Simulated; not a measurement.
## Tl2OsCl6 (started from the K2PtCl6 type) (Fm-3m): how robust is the cRPA U?

Aim: hold the target of a cRPA run on Tl2OsCl6 (started from the K2PtCl6 type) (Fm-3m) and move one thing at a time.

Main program and level: unnamed code; constrained RPA on PBEsol, plane waves, PAW.

The structure was built from a prototype and need not be the compound's stable phase.

## 1. The structure

It takes space group Fm-3m (No. 225, cubic). Conventional cell: a = 9.580 Å, b = 9.580 Å, c = 9.580 Å, α = 90.00°, β = 90.00°, γ = 90.00°. Tl has 12 Cl at 3.39 Å nearest. Os has 6 Cl at 2.31 Å nearest. Nearest to Cl lie 1 Os at 2.31 Å. Farther neighbours and most contacts between anions are not listed.

The structure was relaxed with PBEsol. The structure type comes from a generator and need not be one that this composition takes. The structure was generated from a model, not taken from a measurement. The runs that relaxed it are not among those shown. The program's search for lower electronic states was switched off, so nothing shows that the state found is the lowest. Spin-orbit coupling is left out unless a step names it. The default PAW set here is soft_2. Its files were made with PBE.

## 2. Base: Os t2g, bands v2 to c1, 2×2×2 mesh, medium accuracy

Constrained RPA screens the interaction with every transition except those inside the target bands, which a later many-body model would treat itself.

input.yaml

```yaml
crystal:
  lattice:
    - [4.79022585, 0.0, -4.79022585]
    - [0.0, 4.79022585, -4.79022585]
    - [4.79022585, 4.79022585, 0.0]
  atoms:
    - { symbol: Tl, position: [0.25, 0.25, 0.25] }
    - { symbol: Tl, position: [0.75, 0.75, 0.75] }
    - { symbol: Os, position: [0.0, 0.0, 0.0] }
    - { symbol: Cl, position: [0.2409702821, 0.2409702821, 0.7590297179] }
    - { symbol: Cl, position: [0.7590297179, 0.7590297179, 0.2409702821] }
    - { symbol: Cl, position: [0.2409702821, 0.7590297179, 0.2409702821] }
    - { symbol: Cl, position: [0.7590297179, 0.2409702821, 0.7590297179] }
    - { symbol: Cl, position: [0.7590297179, 0.2409702821, 0.2409702821] }
    - { symbol: Cl, position: [0.2409702821, 0.7590297179, 0.7590297179] }
kpoints:
  mp_grid: { grid: [4, 4, 4] }
hamiltonian:
  xc: pbesol
scf:
  occupations: { method: gaussian, width: 0.08 }
  n_extra_bands: 19
  max_iter: 150
  lower_state_search: "off"
output:
  crpa:
    kmesh: [2, 2, 2]
    target_bands: [v2, c1]
    projections: [{ species: Os, l: d, shell: 5, orbitals: [dxz, dyz, dxy] }]
  local_orbitals:
    kmesh: [4, 4, 4]
    orbitals: [{ species: Os, l: d, shell: 5, orbitals: [dxz, dyz, dxy] }]
    window: { bands: [v2, c1] }
    seedname: lo
```

The run is started by

```console
> dft run input.yaml --threads 4 --pin off --max-ram 14745MiB --backend cpu --events-out ev --progress --plain --runs-dir out
```

Numbers of over 12 decimals in the logs are rounded to 6 here.

What it wrote:

```text
scf.n_extra_bands = 19 over 42 filled bands (N_el = 84.0): the run solves 61 bands
Engine: dft, aarch64-unknown-linux-gnu
Pseudopotentials: kind: paw
Pseudopotential: Tl, paw, valence charge 13, recommended cutoff 420 eV (normal), Tl.paw
Pseudopotential: Os, paw, valence charge 16, recommended cutoff 420 eV (normal), Os.paw
Pseudopotential: Cl, paw, valence charge 7, recommended cutoff 420 eV (normal), Cl.paw
Functional definition: PBEsol
  exchange = pbesol_x
  correlation = pbesol_c
Crystal: 9 atoms, lattice volume = 219.836 Å³
Basis set: ecut = 420 eV, 4285 PW (Γ)
Bands: 61, of which v1, the nominal top of the filled ones, is band 42 counted from 1 (41 counted from 0)
Symmetry: 48 space group operations
Space group: Fm-3m (ITA 225), of the structure as read, at distance tolerance 6.0e-5 Å
k-points: 8 of 64
Non-local potential: Tl, projectors of the file, l = 0: 2, l = 1: 2, l = 2: 2, l = 3: 1
Non-local potential: Os, projectors of the file, l = 0: 3, l = 1: 2, l = 2: 2, l = 3: 1
Non-local potential: Cl, projectors of the file, l = 0: 2, l = 1: 2, l = 2: 2
PAW form: soft (Blöchl's): semilocal exchange-correlation on the pseudo side does not see the compensation charge
PAW frozen core: Tl, regenerated for the run's functional, and the local potential with it (the file was generated under x = pbe(κ = 0.804, μ = 0.219515), c = pbe(β = 0.066725))
PAW frozen core: Os, regenerated for the run's functional, and the local potential with it (the file was generated under x = pbe(κ = 0.804, μ = 0.219515), c = pbe(β = 0.066725))
PAW frozen core: Cl, regenerated for the run's functional, and the local potential with it (the file was generated under x = pbe(κ = 0.804, μ = 0.219515), c = pbe(β = 0.066725))
PAW one-centre angular grid: Tl, 590 points (default); XC on 64 Gauss nodes
PAW one-centre angular grid: Os, 590 points (default); XC on 64 Gauss nodes
PAW one-centre angular grid: Cl, 110 points (default); XC on 64 Gauss nodes
Initial density: superposition of atomic densities (neutral atoms: chi_scale 0, normalization atom), corrected by the library's trained network
Initial wavefunctions: pseudopotential atomic-orbital guess
Functional: x = pbesol(κ = 0.804, μ = 0.123457), c = pbesol(β = 0.046)
SCF iter   1: F=—  HF=-40213.520967 eV  |F-HF|=—  |Δ(HF+E_count)|=         —  Δρ=5.72e-3  dr2=1.30e-1  ethr=1.77e-3  ⟨swp⟩=5.1  Hψ=1857  notcnv=0  defer=71
preconditioner: auto → LDOS  [metal: Δε(μ)=0.055 eV  Ē_g=13.339 eV  σ=0.080 eV  W_gap=0.36  n_scr=58 (ndim 8)  ℏωp=21.8 eV  f_vac=0.015  D(μ)=10.17/eV (n_scr^D=88)  β→1.0]
SCF iter   2: F=—  HF=-40213.500148 eV  |F-HF|=—  |Δ(HF+E_count)|=   2.08e-2  Δρ=3.33e-3  dr2=4.36e-2  ethr=1.55e-4  ⟨swp⟩=2.4  Hψ=810  notcnv=0  defer=76
[...]
SCF iter   7: F=—  HF=-40213.493112 eV  |F-HF|=—  |Δ(HF+E_count)|=   6.55e-5  Δρ=6.26e-5  dr2=6.68e-6  ethr=3.30e-7  ⟨swp⟩=2.6  Hψ=730  notcnv=0  defer=76
SCF iter   8: F=—  HF=-40213.493112 eV  |F-HF|=—  |Δ(HF+E_count)|=   2.02e-8  Δρ=8.61e-6  dr2=2.22e-7  ethr=7.95e-9  ⟨swp⟩=2.0  Hψ=684  notcnv=0  defer=76
SCF iter   9: F=-40213.493112 eV  HF=-40213.493112 eV  |F-HF|=4.52e-9  |Δ(HF+E_count)|=   3.87e-8  Δρ=1.57e-6  dr2=2.85e-9  ethr=1.19e-10  ⟨swp⟩=11.9  Hψ=2206  notcnv=0
SCF 1 converged in 9 iterations: F = -40213.493112 eV  dr2 = 2.85e-9
[...]
NSCF: frozen V_eff on 11 k-points
NSCF: frozen V_eff on 3 k-points
[...]
cRPA screening: q 1/8
cRPA screening: q 2/8
cRPA screening: q 6/8 (q-point 4)
SCF converged after 9 iterations
Free energy (F): -40213.493112 eV
Harris-Foulkes:  -40213.493112 eV  (|F-HF|=4.52e-9)
Internal energy: -40213.459314 eV  (E = F + TS)
E sigma→0 (E₀):  -40213.476213 eV
Entropy (-TS):   -0.033799 eV (-3.755 meV/atom)
Fermi energy:    6.067938 eV
--- Per-component energies (eV) ---
  E_band       = -471.754414
  E_kinetic    = 2188.997722
  E_local      = -5712.355400  (includes V_loc(G=0)·N_el)
  E_nonlocal   = 815.260326
  E_hartree    = 2131.828904
  E_xc         = -1355.651555
  E_vxc        = -1291.743600  (∫ρ·V_xc dr)
  E_paw        = -32760.832021  (= ΣΔE_a)
  E_vpaw       = -735.572292  (= ΣTr[D̂ρ^β])
  E_aug_tail   = 0.000554  (compensation charges beyond the density's cutoff)
  E_ewald      = -5521.502899
  E_core_change = 0.795056  (= ΣΔE_core)
  E_smearing   = -0.033799  (= −TS)
  E_closure    = -0.000000  (closes the sum)
  Σ components = -40213.493112   (vs F -40213.493112, Δ=0.00e0)
--- Band table (eV; the first three rows and the last of 8) ---
  k-point 0: bands = [... 38 lower, 4.4902, 4.4902, 5.3731, 5.3731, 5.3731, 9.4262, 9.4262, 11.1913, ... 15 higher]
  k-point 1: bands = [... 38 lower, 4.2722, 4.3489, 5.6291, 5.6291, 5.7101, 9.2106, 9.2106, 10.3688, ... 15 higher]
  k-point 2: bands = [... 38 lower, 4.1343, 4.2596, 5.8263, 5.8263, 6.1040, 9.0371, 9.0371, 9.3118, ... 15 higher]
  k-point 7: bands = [... 38 lower, 4.2689, 4.2689, 6.1401, 6.1401, 6.2510, 8.5027, 9.1324, 9.3924, ... 15 higher]
--- cRPA (band scheme, projected local orbitals): target bands 41..43 (1-based), 3 Wannier function(s), 2×2×2 mesh, 86 bands' worth read of 91 solved, ecut_chi 136.0 eV, v(q+G=0) probe_charge, pair densities all_electron ---
  bands read: the sum over 86 bands ends inside a degenerate multiplet in 1 slot, whose members it reads at an even weight; the widest, k=0: bands 86 to 87 (counted from 1) at 1/2 each
  χ-basis size per q: N_G = 749..796
  window electrons = 4.0000, filled by tetrahedron_uncorrected; constrained ε̄⁻¹(q = 0, 0) head = 0.185865; min gauge Gram eig = 0.5242
  Kanamori averages over each shell's own Wannier functions (sites counted from 0, functions from 1):
    Site 2, 5D, 3 of 5 d orbitals (Wannier functions 1, 2, 3; wannier90's mr 2, 3, 5):
      screened: U = 2.3342 eV, U' = 1.8436 eV, J = 0.1982 eV
      screened, to within: U = 4.9e-3 eV, U' = 4.9e-3 eV, J = 4.3e-4 eV
      bare: V = 9.4532 eV, V' = 8.7039 eV, J = 0.2907 eV
  Hermiticity witness max|P − P†| over intra, direct and exchange elements: 1.15e-14 eV (screened), 1.42e-27 eV (bare)
  Reality witness max|Im| over intra, direct and exchange elements: 1.94e-17 eV (screened), 7.43e-17 eV (bare)
```

Elapsed: 26 s, on 4 threads of Arm Neoverse V1, shared host; peak memory 1 GiB.

Reading the cycles: dr2 is the Hartree energy of the density residual (eV), the measure of convergence; HF is the Harris–Foulkes estimate of the energy, which meets the free energy F at convergence.

Numbers from this step:

| Item | Value |
| --- | --- |
| U | 2.334 eV |
| U prime (inter-orbital) | 1.844 eV |
| J | 0.1982 eV |
| bare V | 9.453 eV |
| bare J | 0.2907 eV |
| stated bound on U | 0.004805 eV |
| U over bare V | 0.2469 |
| electrons in the window | 4.000 |
| head of the constrained inverse dielectric matrix | 0.1859 |
| least eigenvalue of the projection's overlap | 0.5242 |
| target functions | 3 |
| bands in the sums | 86 |
| r.m.s. miss of the model bands | 0.002674 eV |
| width of the target bands | 0.8924 eV |
| weight of the projected orbitals in the window | 0.6188 |

On the Os t2g shell, screening brings the on-site interaction from 9.5 eV down to U = 2.33 eV.

## 3. Changed: 4×4×4 mesh

Edit input.yaml of step 2 so:

```diff
@@ -26,9 +26,4 @@
   crpa:
-    kmesh: [2, 2, 2]
+    kmesh: [4, 4, 4]
     target_bands: [v2, c1]
     projections: [{ species: Os, l: d, shell: 5, orbitals: [dxz, dyz, dxy] }]
-  local_orbitals:
-    kmesh: [4, 4, 4]
-    orbitals: [{ species: Os, l: d, shell: 5, orbitals: [dxz, dyz, dxy] }]
-    window: { bands: [v2, c1] }
-    seedname: lo
```

What it wrote:

```text
[...]
Crystal: 9 atoms, lattice volume = 219.836 Å³
Basis set: ecut = 420 eV, 4285 PW (Γ)
Bands: 61, of which v1, the nominal top of the filled ones, is band 42 counted from 1 (41 counted from 0)
Symmetry: 48 space group operations
[...]
k-points: 8 of 64
[...]
SCF iter   1: F=—  HF=-40213.520967 eV  |F-HF|=—  |Δ(HF+E_count)|=         —  Δρ=5.72e-3  dr2=1.30e-1  ethr=1.77e-3  ⟨swp⟩=5.1  Hψ=1857  notcnv=0  defer=71
[...]
SCF iter   9: F=-40213.493112 eV  HF=-40213.493112 eV  |F-HF|=4.52e-9  |Δ(HF+E_count)|=   3.87e-8  Δρ=1.57e-6  dr2=2.85e-9  ethr=1.19e-10  ⟨swp⟩=11.9  Hψ=2206  notcnv=0
SCF 1 converged in 9 iterations: F = -40213.493112 eV  dr2 = 2.85e-9
[...]
NSCF: frozen V_eff on 8 k-points
[...]
cRPA screening: q 1/64
cRPA screening: q 2/64
cRPA screening: q 10/64 (q-point 3)
cRPA screening: q 14/64 (q-point 6)
cRPA screening: q 20/64 (q-point 7)
cRPA screening: q 44/64 (q-point 8)
cRPA screening: q 56/64 (q-point 11)
cRPA screening: q 59/64 (q-point 28)
SCF converged after 9 iterations
Free energy (F): -40213.493112 eV
[...]
Internal energy: -40213.459314 eV  (E = F + TS)
E sigma→0 (E₀):  -40213.476213 eV
Entropy (-TS):   -0.033799 eV (-3.755 meV/atom)
Fermi energy:    6.067938 eV
[...]
--- Band table (eV; the first three rows and the last of 8) ---
  k-point 0: bands = [... 38 lower, 4.4902, 4.4902, 5.3731, 5.3731, 5.3731, 9.4262, 9.4262, 11.1913, ... 15 higher]
  k-point 1: bands = [... 38 lower, 4.2722, 4.3489, 5.6291, 5.6291, 5.7101, 9.2106, 9.2106, 10.3688, ... 15 higher]
  k-point 2: bands = [... 38 lower, 4.1343, 4.2596, 5.8263, 5.8263, 6.1040, 9.0371, 9.0371, 9.3118, ... 15 higher]
  k-point 7: bands = [... 38 lower, 4.2689, 4.2689, 6.1401, 6.1401, 6.2510, 8.5027, 9.1324, 9.3924, ... 15 higher]
[...]
χ-basis size per q: N_G = 749..817
[...]
Site 2, 5D, 3 of 5 d orbitals (Wannier functions 1, 2, 3; wannier90's mr 2, 3, 5):
      screened: U = 2.3351 eV, U' = 1.8550 eV, J = 0.1942 eV
      screened, to within: U = 5.1e-3 eV, U' = 5.1e-3 eV, J = 4.4e-4 eV
      bare: V = 9.1893 eV, V' = 8.4503 eV, J = 0.2858 eV
[...]
```

Run time: 4.5 min. Hardware: 4 threads; peak memory 1.4 GiB.

This step gave:

```
U                                                 : 2.335 eV
U prime (inter-orbital)                           : 1.855 eV
J                                                 : 0.1942 eV
bare V                                            : 9.189 eV
bare J                                            : 0.2858 eV
stated bound on U                                 : 0.005014 eV
U over bare V                                     : 0.2541
electrons in the window                           : 4.000
head of the constrained inverse dielectric matrix : 0.2210
least eigenvalue of the projection's overlap      : 0.5242
target functions                                  : 3
bands in the sums                                 : 86
width of the target bands                         : 0.8924 eV
weight of the projected orbitals in the window    : 0.6188
```

On the Os t2g shell, screening brings the on-site interaction from 9.2 eV down to U = 2.34 eV.

## 4. Changed: sums over states

Edit input.yaml of step 3 so:

```diff
@@ -26,4 +26,7 @@
   crpa:
-    kmesh: [4, 4, 4]
+    kmesh: [2, 2, 2]
     target_bands: [v2, c1]
     projections: [{ species: Os, l: d, shell: 5, orbitals: [dxz, dyz, dxy] }]
+    accuracy: sum_over_states
+    n_empty_bands: 84
+    ecut_chi: 136
```

What it wrote:

```text
[...]
Crystal: 9 atoms, lattice volume = 219.836 Å³
Basis set: ecut = 420 eV, 4285 PW (Γ)
Bands: 61, of which v1, the nominal top of the filled ones, is band 42 counted from 1 (41 counted from 0)
Symmetry: 48 space group operations
[...]
k-points: 8 of 64
[...]
χ-basis size per q: N_G = 749..796
[...]
U and J over all bands: no bound (output.crpa.accuracy: sum_over_states); those below are of the sums over the bands read on the sphere of ecut_chi, with what the atoms add
[...]
Site 2, 5D, 3 of 5 d orbitals (Wannier functions 1, 2, 3; wannier90's mr 2, 3, 5):
      screened: U = 2.4176 eV, U' = 1.8619 eV, J = 0.2186 eV
      bare: V = 9.4532 eV, V' = 8.7039 eV, J = 0.2907 eV
[...]
[key lines of the parts left out:]
SCF converged after 9 iterations
Free energy (F): -40213.493112 eV
Fermi energy:    6.067938 eV
```

Run time: 9 s. Hardware: 4 threads; peak memory 0.77 GiB.

This variant gives U = 2.42 eV against 2.33 eV. It is a finite sum over empty states with no bound on its error and stays out of the table below.

## 5. Changed: sums over states on smooth products

Edit input.yaml of step 4 so:

```diff
@@ -30,2 +30,3 @@
     accuracy: sum_over_states
+    pair_densities: pseudo
     n_empty_bands: 84
```

What it wrote:

```text
[...]
Crystal: 9 atoms, lattice volume = 219.836 Å³
Basis set: ecut = 420 eV, 4285 PW (Γ)
Bands: 61, of which v1, the nominal top of the filled ones, is band 42 counted from 1 (41 counted from 0)
Symmetry: 48 space group operations
[...]
k-points: 8 of 64
[...]
k-point 2: bands = [... 38 lower, 4.1343, 4.2596, 5.8263, 5.8263, 6.1040, 9.0371, 9.0371, 9.3118, ... 15 higher]
  k-point 7: bands = [... 38 lower, 4.2689, 4.2689, 6.1401, 6.1401, 6.2510, 8.5027, 9.1324, 9.3924, ... 15 higher]
[...]
χ-basis size per q: N_G = 749..796
[...]
Site 2, 5D, 3 of 5 d orbitals (Wannier functions 1, 2, 3; wannier90's mr 2, 3, 5):
      screened: U = 2.4506 eV, U' = 1.8611 eV, J = 0.2332 eV
      bare: V = 9.4532 eV, V' = 8.7039 eV, J = 0.2907 eV
[...]
[key lines of the parts left out:]
SCF converged after 9 iterations
Free energy (F): -40213.493112 eV
Fermi energy:    6.067938 eV
```

Wall time 7.2 s (4 threads); peak memory 0.69 GiB; 27 s of CPU time.

This variant gives U = 2.45 eV against 2.33 eV. It is a finite sum over empty states with no bound on its error and stays out of the table below.

(Continued in part 2 of 2.)

[Paths, hosts, dates, memory and timing lines, banners, echoed tables and standing remarks are left out of the program output.]

[Logs are printed without paths, hosts, clocks, repeated set-up lines and the standing remarks that a program may print on its own settings, such as how far it seeks lower states.]

[Runs of the session that timed out or met a known fault of the program may be left out.]

[Hosts, paths, dates, database ids (printed as entryN), source tags and the programs' standing remarks are cut or masked in the printed files.]
